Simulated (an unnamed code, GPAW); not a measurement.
# Geometry or basis: what sets the conductance of tolane-4,4'-dithiol between two Cu chains, part 2 of 4

How well does tolane-4,4'-dithiol between two Cu chains conduct once its atoms have relaxed, and how much do cheaper levels lose?

GPAW 26.7.0 and the unnamed code; unnamed-code plane waves; relaxation of the junction with the lead ends held; PAW set soft_1 (the session's first sound run).

So far. Step 2 (Relaxation): The relaxation lowered the energy of the cell by 2.15 eV.

**3. Plane waves, PBE**

A plane-wave run comes first: its basis does not favour the atoms, so it serves as the reference for the orbital bases.

This step: unnamed-code plane waves; Landauer transmission by layers, zero bias; PAW set soft_1 (unnamed code).

input.yaml reads:

```yaml
crystal:
  lattice:
    - [12.4199550294, 0.0, 0.0]
    - [0.0, 13.6394318595, 0.0]
    - [0.0, 0.0, 40.4856274977]
  atoms:
    - { symbol: Cu, position: [0.5, 0.5, 0.028405142] }
    - { symbol: Cu, position: [0.5, 0.5, 0.0852154261] }
    - { symbol: Cu, position: [0.5, 0.5, 0.1420257102] }
    - { symbol: Cu, position: [0.5, 0.5, 0.1988359943] }
    - { symbol: Cu, position: [0.5481926849, 0.5686718515, 0.2497266712] }
    - { symbol: Cu, position: [0.4773594637, 0.5061431541, 0.2989436973] }
    - { symbol: S, position: [0.37309537, 0.5092987383, 0.3409240746] }
    - { symbol: H, position: [0.5868863262, 0.4747625212, 0.375451752] }
    - { symbol: C, position: [0.4174049267, 0.507952202, 0.3818426151] }
    - { symbol: C, position: [0.5229912671, 0.48831881, 0.3933249715] }
    - { symbol: H, position: [0.2549119101, 0.5414995075, 0.3976638044] }
    - { symbol: C, position: [0.3365603937, 0.5256652653, 0.4059795204] }
    - { symbol: C, position: [0.5457817505, 0.485570546, 0.4268471289] }
    - { symbol: H, position: [0.6276096371, 0.4700422435, 0.4350477483] }
    - { symbol: C, position: [0.359093407, 0.5226455958, 0.4393641533] }
    - { symbol: C, position: [0.4646496061, 0.502126779, 0.4510381305] }
    - { symbol: H, position: [0.2952103223, 0.5361050754, 0.4572445921] }
    - { symbol: C, position: [0.4861258125, 0.4985561945, 0.4852108507] }
    - { symbol: C, position: [0.5012702585, 0.4955531021, 0.5152825588] }
    - { symbol: C, position: [0.523761277, 0.4911772366, 0.5493843397] }
    - { symbol: H, position: [0.691692478, 0.4526908695, 0.5424299719] }
    - { symbol: H, position: [0.3626087473, 0.5275535725, 0.5660719301] }
    - { symbol: C, position: [0.6291171977, 0.467775445, 0.5605973742] }
    - { symbol: C, position: [0.444242278, 0.5097218555, 0.5739095448] }
    - { symbol: C, position: [0.653008197, 0.4638396171, 0.5938795755] }
    - { symbol: C, position: [0.4684734162, 0.506285186, 0.6073367031] }
    - { symbol: H, position: [0.7344086729, 0.4456315716, 0.60185482] }
    - { symbol: H, position: [0.4059048762, 0.5215775528, 0.6254943024] }
    - { symbol: C, position: [0.5738793824, 0.4838604808, 0.6183407763] }
    - { symbol: S, position: [0.6201854254, 0.48166261, 0.6590667459] }
    - { symbol: Cu, position: [0.5181729754, 0.4878714452, 0.701450761] }
    - { symbol: Cu, position: [0.4510859962, 0.4263526492, 0.7512516937] }
    - { symbol: Cu, position: [0.5, 0.5, 0.8011640057] }
    - { symbol: Cu, position: [0.5, 0.5, 0.8579742898] }
    - { symbol: Cu, position: [0.5, 0.5, 0.9147845739] }
    - { symbol: Cu, position: [0.5, 0.5, 0.971594858] }
kpoints:
  mp_grid: { grid: [1, 1, 2] }
hamiltonian:
  xc: pbe
  pseudopotentials: { kind: paw, paw: { folder: soft_1 } }
scf:
  occupations: { method: fermi_dirac, width: 0.1 }
output:
  transmission:
    leads: [[0, 1]]
    e_range: [-2, 2]
    de: 0.025
    kmesh: [1, 1]
    reduced_basis: true
  write_potential: true
  write_density: true
  volumetric_format: npy
```

Run with:

```bash
$ dft run input.yaml --threads 4 --pin off --max-ram 8192MiB --backend cpu --events-out ev --progress --plain --runs-dir out
```

Numbers of over 12 decimals in the logs are rounded to 6 here.

What it wrote:

```text
Engine: dft, aarch64-unknown-linux-gnu
Pseudopotentials: kind: paw
Pseudopotential: Cu, paw, valence charge 19, recommended cutoff 420 eV (normal), soft_1/Cu.paw
Pseudopotential: S, paw, valence charge 6, recommended cutoff 420 eV (normal), soft_1/S.paw
Pseudopotential: H, paw, valence charge 1, recommended cutoff 420 eV (normal), soft_1/H.paw
Pseudopotential: C, paw, valence charge 4, recommended cutoff 420 eV (normal), soft_1/C.paw
Functional definition: PBE
  parameter kappa = 0.804
  parameter beta = 0.066725
  exchange = pbe_x(kappa = kappa, mu = beta*pi^2/3)
  correlation = pbe_c(beta = beta)
Crystal: 36 atoms, lattice volume = 6858.311 Å³
Basis set: ecut = 420 eV, 134115 PW (Γ)
Bands: 188, of which v1, the nominal top of the filled ones, is band 152 counted from 1 (151 counted from 0)
Symmetry: 1 space group operations
Space group: P1 (ITA 1), of the structure as read, at distance tolerance 1.9e-4 Å
k-points: 2
Non-local potential: Cu, projectors of the file, l = 0: 3, l = 1: 2, l = 2: 3, l = 3: 1
Non-local potential: S, projectors of the file, l = 0: 2, l = 1: 2, l = 2: 1
Non-local potential: H, projectors of the file, l = 0: 2, l = 1: 1
Non-local potential: C, projectors of the file, l = 0: 2, l = 1: 2, l = 2: 1
PAW form: soft (Blöchl's): semilocal exchange-correlation on the pseudo side does not see the compensation charge
PAW one-centre angular grid: Cu, 590 points (default); XC on 64 Gauss nodes
PAW one-centre angular grid: S, 110 points (default); XC on 64 Gauss nodes
PAW one-centre angular grid: H, 110 points (default); XC on 64 Gauss nodes
PAW one-centre angular grid: C, 110 points (default); XC on 64 Gauss nodes
Initial density: superposition of atomic densities (neutral atoms: chi_scale 0, normalization atom)
Initial wavefunctions: pseudopotential atomic-orbital guess
Functional: x = pbe(κ = 0.804, μ = 0.219515), c = pbe(β = 0.066725)
SCF iter   1: F=—  HF=-84948.124351 eV  |F-HF|=—  |Δ(HF+E_count)|=         —  Δρ=5.72e-2  dr2=4.62e2  ethr=3.10e-3  ⟨swp⟩=9.0  Hψ=1922  notcnv=0  defer=13
preconditioner: auto → LDOS  [metal: Δε(μ)=0.049 eV  Ē_g=6.136 eV  σ=0.100 eV  W_gap=0.12  n_scr=500 (ndim 8)  ℏωp=6.2 eV  f_vac=0.849  D(μ)=48.32/eV (n_scr^D=174)  β→1.0]
SCF iter   2: F=—  HF=-84931.288942 eV  |F-HF|=—  |Δ(HF+E_count)|=    1.68e1  Δρ=2.99e-2  dr2=5.52e1  ethr=3.10e-3  ⟨swp⟩=13.0  Hψ=1940  notcnv=0  defer=21
SCF iter   3: F=—  HF=-84925.528640 eV  |F-HF|=—  |Δ(HF+E_count)|=    5.76e0  Δρ=1.41e-2  dr2=4.85e1  ethr=3.10e-3  ⟨swp⟩=7.5  Hψ=1020  notcnv=0  defer=43
SCF iter   4: F=—  HF=-84920.950311 eV  |F-HF|=—  |Δ(HF+E_count)|=    4.58e0  Δρ=6.77e-3  dr2=3.60e0  ethr=3.10e-3  ⟨swp⟩=4.0  Hψ=710  notcnv=0  defer=38
SCF iter   5: F=—  HF=-84921.227745 eV  |F-HF|=—  |Δ(HF+E_count)|=   2.77e-1  Δρ=4.00e-3  dr2=1.02e0  ethr=1.18e-3  ⟨swp⟩=3.0  Hψ=585  notcnv=0  defer=49
SCF iter   6: F=—  HF=-84921.252136 eV  |F-HF|=—  |Δ(HF+E_count)|=   2.44e-2  Δρ=2.60e-3  dr2=4.53e-1  ethr=3.35e-4  ⟨swp⟩=3.0  Hψ=540  notcnv=0  defer=50
SCF iter   7: F=—  HF=-84921.274730 eV  |F-HF|=—  |Δ(HF+E_count)|=   2.26e-2  Δρ=1.21e-3  dr2=9.99e-2  ethr=1.49e-4  ⟨swp⟩=3.5  Hψ=591  notcnv=0  defer=42
SCF iter   8: F=—  HF=-84921.293394 eV  |F-HF|=—  |Δ(HF+E_count)|=   1.87e-2  Δρ=6.43e-4  dr2=4.59e-2  ethr=3.29e-5  ⟨swp⟩=2.0  Hψ=451  notcnv=0  defer=42
SCF iter   9: F=—  HF=-84921.307934 eV  |F-HF|=—  |Δ(HF+E_count)|=   1.45e-2  Δρ=4.83e-4  dr2=1.49e-2  ethr=1.51e-5  ⟨swp⟩=2.0  Hψ=494  notcnv=0  defer=42
[...]
SCF iter  14: F=—  HF=-84921.310707 eV  |F-HF|=—  |Δ(HF+E_count)|=   5.72e-4  Δρ=1.31e-5  dr2=1.94e-5  ethr=2.12e-8  ⟨swp⟩=2.0  Hψ=378  notcnv=0  defer=42
SCF iter  15: F=—  HF=-84921.310754 eV  |F-HF|=—  |Δ(HF+E_count)|=   4.69e-5  Δρ=1.39e-5  dr2=1.09e-5  ethr=6.37e-9  ⟨swp⟩=2.0  Hψ=526  notcnv=0  defer=42
SCF iter  16: F=—  HF=-84921.310765 eV  |F-HF|=—  |Δ(HF+E_count)|=   1.05e-5  Δρ=5.56e-6  dr2=1.92e-6  ethr=3.57e-9  ⟨swp⟩=2.0  Hψ=477  notcnv=0  defer=42
SCF iter  17: F=—  HF=-84921.310772 eV  |F-HF|=—  |Δ(HF+E_count)|=   6.96e-6  Δρ=2.03e-6  dr2=3.22e-7  ethr=6.31e-10  ⟨swp⟩=2.0  Hψ=478  notcnv=0  defer=42
SCF iter  18: F=-84921.310779 eV  HF=-84921.310776 eV  |F-HF|=3.11e-6  |Δ(HF+E_count)|=   4.10e-6  Δρ=1.01e-6  dr2=8.68e-8  ethr=3.29e-11  ⟨swp⟩=23.5  Hψ=2087  notcnv=0
SCF 1 converged in 18 iterations: F = -84921.310779 eV  dr2 = 8.68e-8
[...]
WARN: The input density's exchange-correlation potential varies sharply where the density is thin. Do not read a vacuum level from v_tot or v_xc, or from such a field of the output density. On a cell that repeats whose density bears no net charge and no dipole along the vacuum's axis use v_es (v_loc + v_h of the components); under efield.dipole_correction with no amplitude use v_es + v_field, which holds any external [...]
SCF converged after 18 iterations
the last check of whether an eigenvalue changes by more than its tolerance under the output density was not made (no_room)
Free energy (F): -84921.310779 eV
Harris-Foulkes:  -84921.310776 eV  (|F-HF|=3.11e-6)
Internal energy: -84920.789392 eV  (E = F + TS)
E sigma→0 (E₀):  -84921.050086 eV
Entropy (-TS):   -0.521387 eV (-14.483 meV/atom)
Fermi energy:    -4.285179 eV
--- Per-component energies (eV) ---
  E_band       = -9607.735267
  E_kinetic    = 4676.991466
  E_local      = -161679.373154  (includes V_loc(G=0)·N_el)
  E_nonlocal   = 11249.808324
  E_hartree    = 73755.127296
  E_xc         = -1682.467737
  E_vxc        = -2063.159001  (∫ρ·V_xc dr)
  E_paw        = -24546.459739  (= ΣΔE_a)
  E_vpaw       = -9302.302351  (= ΣTr[D̂ρ^β])
  E_aug_tail   = 0.003306  (compensation charges beyond the density's cutoff)
  E_ewald      = 13305.580847
  E_smearing   = -0.521387  (= −TS)
  E_closure    = -0.000000  (closes the sum)
  Σ components = -84921.310779   (vs F -84921.310779, Δ=0.00e0)
--- Band table (eV) ---
  k-point 0: bands = [... 148 lower, -4.5762, -4.5185, -4.5159, -4.4777, -4.2527, -3.8763, -3.0613, -2.2330, ... 32 higher]
  k-point 1: bands = [... 148 lower, -4.5693, -4.5243, -4.5177, -4.4068, -4.3146, -3.8598, -3.0685, -2.2108, ... 32 higher]
Error: transmission: the layers need 8.48 GiB and 6.87 GiB are left: raise the memory limit; a lower cutoff, a narrower range of energies or a smaller cross-section takes less, and so, most of all in a narrow cell, do fewer energies or wavevectors
```

Run time: 7.1 min. Hardware: 4 threads of Arm Neoverse V1, shared host; peak memory 7.2 GiB.

In the SCF lines HF is the Harris–Foulkes energy and dr2 the Hartree energy of the density residual, in eV; the loop may stop once dr2 is under the threshold and the program's other checks hold. Hψ counts applications of the Hamiltonian.

The run ended with an error after its SCF cycle had converged; no result of it is taken.

The program's message: “Error: transmission: the layers need 8.48 GiB and 6.87 GiB are left: raise the memory limit; a lower cutoff, a narrower range of energies or a smaller cross-section takes less, and so, most of all in …”

**4. GPAW, dzp**

The script solves lead and junction separately, takes H and S in the orbital basis, and joins semi-infinite leads through their self-energies; the dzp basis is the working standard.

This step: GPAW LCAO, PAW setups; Landauer transmission from Green's functions with principal layers (ASE), zero bias (GPAW 26.7.0).

run.py reads:

```python
import json
import numpy as np
from ase import Atoms
from ase.transport.calculators import TransportCalculator
from gpaw import GPAW, FermiDirac
from gpaw.lcao.tools import get_lcao_hamiltonian
from scipy.linalg import eigh

# The junction with lead layers at both ends, along the third cell vector
device = Atoms(
    ['Cu', 'Cu', 'Cu', 'Cu', 'Cu', 'Cu', 'S', 'H', 'C', 'C', 'H', 'C', 'C', 'H', 'C', 'C', 'H', 'C', 'C', 'C', 'H', 'H', 'C', 'C', 'C', 'C', 'H', 'H', 'C', 'S', 'Cu', 'Cu', 'Cu', 'Cu', 'Cu', 'Cu'],
    positions=[
        [6.20998, 6.81972, 1.15000],
        [6.20998, 6.81972, 3.45000],
        [6.20998, 6.81972, 5.75000],
        [6.20998, 6.81972, 8.05000],
        [6.80853, 7.75636, 10.11034],
        [5.92878, 6.90351, 12.10292],
        [4.63383, 6.94655, 13.80253],
        [7.28910, 6.47549, 15.20040],
        [5.18415, 6.92818, 15.45914],
        [6.49553, 6.66039, 15.92401],
        [3.16599, 7.38575, 16.09967],
        [4.18006, 7.16978, 16.43634],
        [6.77858, 6.62291, 17.28117],
        [7.79488, 6.41111, 17.61318],
        [4.45992, 7.12859, 17.78793],
        [5.77093, 6.84872, 18.26056],
        [3.66650, 7.31217, 18.51183],
        [6.03766, 6.80002, 19.64407],
        [6.22575, 6.75906, 20.86154],
        [6.50509, 6.69938, 22.24217],
        [8.59079, 6.17445, 21.96062],
        [4.50358, 7.19553, 22.91778],
        [7.81361, 6.38019, 22.69614],
        [5.51747, 6.95232, 23.23509],
        [8.11033, 6.32651, 24.04359],
        [5.81842, 6.90544, 24.58841],
        [9.12132, 6.07816, 24.36647],
        [5.04132, 7.11402, 25.32353],
        [7.12756, 6.59958, 25.03391],
        [7.70268, 6.56960, 26.68273],
        [6.43569, 6.65429, 28.39867],
        [5.60247, 5.81521, 30.41490],
        [6.20998, 6.81972, 32.43563],
        [6.20998, 6.81972, 34.73563],
        [6.20998, 6.81972, 37.03563],
        [6.20998, 6.81972, 39.33563]],
    cell=[[12.41996, 0.0, 0.0], [0.0, 13.63943, 0.0], [0.0, 0.0, 40.48563]],
    pbc=True)

# One principal layer of the lead: the first 3 atoms of the device
lead = Atoms(
    ['Cu', 'Cu', 'Cu'],
    positions=[
        [6.20998, 6.81972, 1.15000],
        [6.20998, 6.81972, 3.45000],
        [6.20998, 6.81972, 5.75000]],
    cell=[[12.41996, 0.0, 0.0], [0.0, 13.63943, 0.0], [0.0, 0.0, 6.9]],
    pbc=True)

settings = dict(mode='lcao', basis='dzp', xc='PBE', h=0.2,
                occupations=FermiDirac(0.1), maxiter=250,
                mixer=dict(beta=0.1, nmaxold=8, weight=100.0),
                convergence=dict(density=0.0001))
energies = np.arange(-2, 2 + 1e-9, 0.025)
eta = 0.0001
n1, n2 = 1, 1
# k and -k transmit alike, so half of the mesh across the current serves
mesh = [(i, j) for i in range(n1) for j in range(n2) if (i, j) <= (-i % n1, -j % n2)]
weights = np.array([1 if (i, j) == (-i % n1, -j % n2) else 2 for i, j in mesh]) / (n1 * n2)

# [... helper functions left out ...]
fermi_lead = ground_state(lead, (1, 1, 16), 'lead.txt')
fermi_device = ground_state(device, (1, 1, 2), 'device.txt')
# [... loop over the mesh left out, but for ...]
        # Shift the lead onto the potential of the device's first layer
        shift = ((H[:, 0, 0] - H0[:, 0, 0]) / S0[0, 0]).real.mean()
# [...]
kT = 8.617333e-5 * 300
bias = [0.1, 0.2, 0.5, 1.0, 1.5, 2.0]
# [... integrals and printing left out ...]
```

Run with:

```bash
$ OMP_NUM_THREADS=1 OPENBLAS_NUM_THREADS=1 python run.py
```

What it wrote:

```text
basis functions: device 428, principal layer 45
Fermi level: lead -4.0934 eV, device -3.9246 eV; lead shifted by -0.0159 eV
largest coupling past the next layer 4.59e-05 eV, largest misfit of the first layer 0.056 eV
  E-E_F (eV)   T (one spin)  channels
    -2.000    7.3447e-01    1.0000
    -1.975    6.2275e-01    1.0000
    -1.950    5.5180e-01    1.0000
    -1.925    5.1468e-01    1.0000
    -1.900    5.0436e-01    1.0000
    -1.875    5.1624e-01    1.0000
    -1.850    5.4708e-01    1.0000
    -1.825    5.9272e-01    1.0000
    -1.800    6.4446e-01    1.0000
    -1.775    6.8252e-01    1.0000
    -1.750    6.1975e-01    3.0000
    -1.725    5.2936e-01    3.0000
    -1.700    4.0893e-01    3.0000
    -1.675    7.8225e-01    3.0000
    -1.650    7.0637e-01    3.0000
    -1.625    7.9296e-01    3.0000
[...]
1.825    1.4914e-04    1.0000
     1.850    1.6598e-04    1.0000
     1.875    1.8685e-04    1.0000
     1.900    2.1311e-04    1.0000
     1.925    2.4681e-04    1.0000
     1.950    2.9107e-04    1.0000
     1.975    3.5091e-04    1.0000
     2.000    4.3478e-04    1.0000
conductance at 300 K: 0.46822 G0 a cell; thermopower 59.66 uV/K
current from the zero-bias T(E) at 0.1 V: 3.3665 uA
current from the zero-bias T(E) at 0.2 V: 5.5851 uA
current from the zero-bias T(E) at 0.5 V: 8.1153 uA
current from the zero-bias T(E) at 1.0 V: 14.827 uA
current from the zero-bias T(E) at 1.5 V: 21.687 uA
current from the zero-bias T(E) at 2.0 V: 28.062 uA
```

This step gave:

```yaml
conductance: 0.4682 G₀
largest_coupling_past_the_next_principal_layer: 4.59e-5 eV
largest_misfit_of_the_first_principal_layer: 0.05628 eV
shift_that_aligns_the_lead: -0.01591 eV
basis_functions_of_the_junction: 428
basis_functions_of_a_principal_layer: 45
transmission_at_the_fermi_level_one_spin: 0.5596
open_channels_of_the_lead_at_the_fermi_level_one_spin: 1
```

One spin. Table of transmission, zone mean by energy, zero at the Fermi level:

energy (eV), transmission, zone mean and a bar:
```
   -2.000      0.734 ######################
   -1.900      0.504 ###############
   -1.800      0.644 ####################
   -1.700      0.409 ############
   -1.600      0.804 ########################
   -1.525      0.990 ##############################
   -1.500      0.659 ####################
   -1.400      0.724 ######################
   -1.375      0.954 #############################
   -1.300      0.543 ################
   -1.200      0.005 
   -1.100      0.103 ###
   -1.000      0.234 #######
   -0.900      0.524 ################
   -0.875      0.719 ######################
   -0.800      0.096 ###
   -0.700      0.510 ###############
   -0.600      0.187 ######
   -0.500      0.505 ###############
   -0.475      0.974 ##############################
   -0.400      0.301 #########
   -0.300      0.132 ####
   -0.200      0.123 ####
   -0.100      0.263 ########
   -0.025      0.988 ##############################
    0.000      0.560 #################
    0.100      0.033 #
    0.200      0.007 
    0.300      0.002 
    0.400      0.001 
    0.500      0.001 
    0.600      0.000 
    0.700      0.000 
    0.800      0.000 
    0.900      0.000 
    1.000      0.000 
    1.100      0.000 
    1.200      0.000 
    1.300      0.000 
    1.400      0.000 
    1.500      0.000 
    1.600      0.000 
    1.700      0.000 
    1.800      0.000 
    1.900      0.000 
    2.000      0.000
```

Crossings of the lead's bands, unfolded to its shortest repeat. The open channels, zone mean by energy, zero at the Fermi level:

energy (eV), open channels, zone mean and a bar from the least value:
```
   -2.000       1.00 
   -1.900       1.00 
   -1.800       1.00 
   -1.700       3.00 ############
   -1.600       3.00 ############
   -1.500       3.00 ############
   -1.400       3.00 ############
   -1.300       3.00 ############
   -1.200       4.00 ##################
   -1.100       4.00 ##################
   -1.000       4.00 ##################
   -0.900       4.00 ##################
   -0.800       6.00 ##############################
   -0.700       6.00 ##############################
   -0.600       6.00 ##############################
   -0.500       4.00 ##################
   -0.400       4.00 ##################
   -0.300       4.00 ##################
   -0.200       3.00 ############
   -0.100       1.00 
    0.000       1.00 
    0.100       1.00 
    0.200       1.00 
    0.300       1.00 
    0.400       1.00 
    0.500       1.00 
    0.600       1.00 
    0.700       1.00 
    0.800       1.00 
    0.900       1.00 
    1.000       1.00 
    1.100       1.00 
    1.200       1.00 
    1.300       1.00 
    1.400       1.00 
    1.500       1.00 
    1.600       1.00 
    1.700       1.00 
    1.800       1.00 
    1.900       1.00 
    2.000       1.00
```

Not self-consistent under bias; the bias window is split evenly. The current through one cell, from the zero-bias transmission by bias:

```
bias (V)  current through one cell, from the zero-bias transmission (μA)
   0.100                                                            3.37
   0.200                                                            5.59
   0.500                                                            8.12
   1.000                                                            14.8
   1.500                                                            21.7
   2.000                                                            28.1
```

The transmission of the three most open eigenchannels by energy, zero at the Fermi level:

```
energy (eV)  channel 1  channel 2  channel 3
     -2.000      0.734          0          0
     -1.900      0.504          0          0
     -1.800      0.644          0          0
     -1.700      0.409     3.1e-9    1.8e-10
     -1.600      0.804     4.8e-9    9.8e-10
     -1.500      0.659     9.1e-7     2.8e-9
     -1.400      0.724     2.6e-5     1.2e-8
     -1.300      0.543     1.2e-6     3.5e-8
     -1.200    0.00458     3.0e-4     1.7e-7
     -1.100      0.103     1.2e-4     2.3e-7
     -1.000      0.234     1.2e-5     6.4e-8
     -0.900      0.524     4.1e-6     3.0e-9
     -0.800     0.0955     8.2e-5     4.2e-9
     -0.700      0.510     1.6e-5     1.5e-9
     -0.600      0.187     4.4e-6    2.9e-10
     -0.500      0.505     2.6e-7    1.0e-10
     -0.400      0.301     2.5e-8    4.8e-11
     -0.300      0.132     5.6e-9    2.1e-11
     -0.200      0.123    5.5e-10    2.5e-11
     -0.100      0.263          0          0
      0.000      0.560          0          0
      0.100     0.0334          0          0
      0.200    0.00712          0          0
      0.300    0.00246          0          0
      0.400    0.00110          0          0
      0.500     5.7e-4          0          0
      0.600     3.4e-4          0          0
      0.700     2.2e-4          0          0
      0.800     1.5e-4          0          0
      0.900     1.2e-4          0          0
      1.000     9.2e-5          0          0
      1.100     7.8e-5          0          0
      1.200     7.0e-5          0          0
      1.300     6.7e-5          0          0
      1.400     6.7e-5          0          0
      1.500     7.1e-5          0          0
      1.600     8.1e-5          0          0
      1.700     1.0e-4          0          0
      1.800     1.4e-4          0          0
      1.900     2.1e-4          0          0
      2.000     4.3e-4          0          0
```

Couplings past the next layer reach 4.6e-5 eV, small enough to drop; the matrix elements of the cell's first layer differ from the bulk lead's by up to 0.056 eV. That layer keeps its own values in the calculation, and only beyond it is the lead taken as perfect. The Fermi levels of lead and junction count from different zeros of potential, one for each periodic cell; with both set to zero, the small remaining shift is what aligns them. By hand: G = 0.4682 × 77.48 μS = 36.3 μS, a resistance of 27.6 kΩ; at 0.1 V a linear junction would pass 3.63 μA, and the integral over the bias window gives 3.37 μA.

(Continued in part 3 of 4.)

[Logs are printed without paths, hosts, clocks, repeated set-up lines and the standing remarks that a program may print on its own settings, such as how far it seeks lower states.]

[Hosts, paths, dates, database ids (printed as entryN), source tags and the programs' standing remarks are cut or masked in the printed files.]
